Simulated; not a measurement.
```json
{"subject": "Simulated STM of Pd(111)-(√3×√3)R30°-Ag surface alloy", "lattice_ang": [[4.7643, -0.0, 0.0], [2.3821, 4.126, 0.0], [0.0, 0.0, 24.1337]], "atoms": [["Pd", 0.0, 0.0, 0.3522], ["Pd", 0.3333, 0.3333, 0.3522], ["Pd", 0.6667, 0.6667, 0.3522], ["Pd", 0.0, 0.6667, 0.4453], ["Pd", 0.3333, 0.0, 0.4453], ["Pd", 0.6667, 0.3333, 0.4453], ["Pd", 0.9978, 0.3355, 0.5407], ["Pd", 0.3355, 0.6667, 0.5407], ["Pd", 0.6667, 0.9978, 0.5407], ["Pd", 0.0, 0.0, 0.6351], ["Pd", 0.3333, 0.3333, 0.6351], ["Ag", 0.6667, 0.6667, 0.6439]], "method": "plane-wave DFT, PBE, built-in PAW; Tersoff-Hamann images (and 1 further level or step)", "program": "unnamed code", "settings_of_one_run": "cutoff 420 eV, 18×18×1 k-mesh, Fermi-Dirac occupations, smearing width 0.05 eV, surface Pd(111)-(√3×√3)R30°-Ag surface alloy, biases (-0.3, -1, -2, 0.3, 1, 2) V, heights (2.5, 4) Å", "cost": "4 runs, 13 min in all on 4 threads of Arm Neoverse V2, shared host (the runs of this entry)", "notes": "The program’s warnings: xc potential rough in thin density. The in-plane cell was held at the value typed in, not relaxed. Spin-orbit coupling is left out, which matters for the bands of elements this heavy.", "results": {"work_function": "5.08 eV", "filled_states_sample_bias_minus_0p3_v_setpoint_the_mean_density_at_2p5_a": "corrugation 0.32 Å, highest over Pd", "filled_states_sample_bias_minus_0p3_v_setpoint_the_mean_density_at_4_a": "corrugation 0.11 Å, highest over Pd", "filled_states_sample_bias_minus_1_v_setpoint_the_mean_density_at_2p5_a": "corrugation 0.18 Å, highest over Pd", "filled_states_sample_bias_minus_1_v_setpoint_the_mean_density_at_4_a": "corrugation 0.052 Å, highest over Pd", "filled_states_sample_bias_minus_2_v_setpoint_the_mean_density_at_2p5_a": "corrugation 0.16 Å, highest over Ag", "filled_states_sample_bias_minus_2_v_setpoint_the_mean_density_at_4_a": "corrugation 0.063 Å, highest over Ag", "empty_states_sample_bias_plus_0p3_v_setpoint_the_mean_density_at_2p5_a": "corrugation 0.12 Å, highest over Pd", "empty_states_sample_bias_plus_0p3_v_setpoint_the_mean_density_at_4_a": "corrugation 0.036 Å, highest over Pd", "empty_states_sample_bias_plus_1_v_setpoint_the_mean_density_at_2p5_a": "corrugation 0.087 Å, highest over Ag", "empty_states_sample_bias_plus_1_v_setpoint_the_mean_density_at_4_a": "corrugation 0.019 Å, highest over Ag", "empty_states_sample_bias_plus_2_v_setpoint_the_mean_density_at_2p5_a": "corrugation 0.12 Å, highest over Ag", "empty_states_sample_bias_plus_2_v_setpoint_the_mean_density_at_4_a": "corrugation 0.030 Å, highest over Ag"}}
```

[Logs are printed without paths, hosts, clocks, repeated set-up lines and the standing remarks that a program may print on its own settings, such as how far it seeks lower states.]

[Hosts, paths, dates, database ids (printed as entryN), source tags and the programs' standing remarks are cut or masked in the printed files.]
